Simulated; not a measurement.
The electronic bands computed for SiC wire along [110], 8 atoms a period, H-terminated.

Level of theory: DFT PBE, plane waves, PAW; bands of a perfect wire; PAW set soft_1. Run with cutoff 420 eV, 1×1×26 k-mesh, Fermi-Dirac occupations, smearing width 0.05 eV, PAW set soft 1. The program's warnings: xc potential rough in thin density.

The electronic bands at the labelled points (eV, zero at the Fermi level):

| point | band 17 | band 18 | band 19 | band 20 | band 21 | band 22 | band 23 | band 24 |
| --- | --- | --- | --- | --- | --- | --- | --- | --- |
| Γ | -2.71 | -2.70 | -2.47 | -1.81 | 1.81 | 2.60 | 2.96 | 3.24 |
| halfway | -3.33 | -3.18 | -2.95 | -2.88 | 2.98 | 3.33 | 3.37 | 3.71 |
| Z | -3.80 | -3.79 | -3.75 | -3.30 | 2.33 | 2.40 | 3.62 | 3.94 |

Question: What are the main numbers here, and why do they look so?

The path shows a direct gap of 3.62 eV (valence top at Γ, conduction bottom at Γ). The 40 valence electrons fill 20 bands exactly, which allows a gap.

Run time: 38 s on 4 threads of Arm Neoverse V1, shared host (SCF, bands and DOS, PBE, SiH2C, 16 atoms, k-mesh 1×1×26, cutoff 420 eV).

[Hosts, paths, dates, database ids (printed as entryN), source tags and the programs' standing remarks are cut or masked in the printed files.]
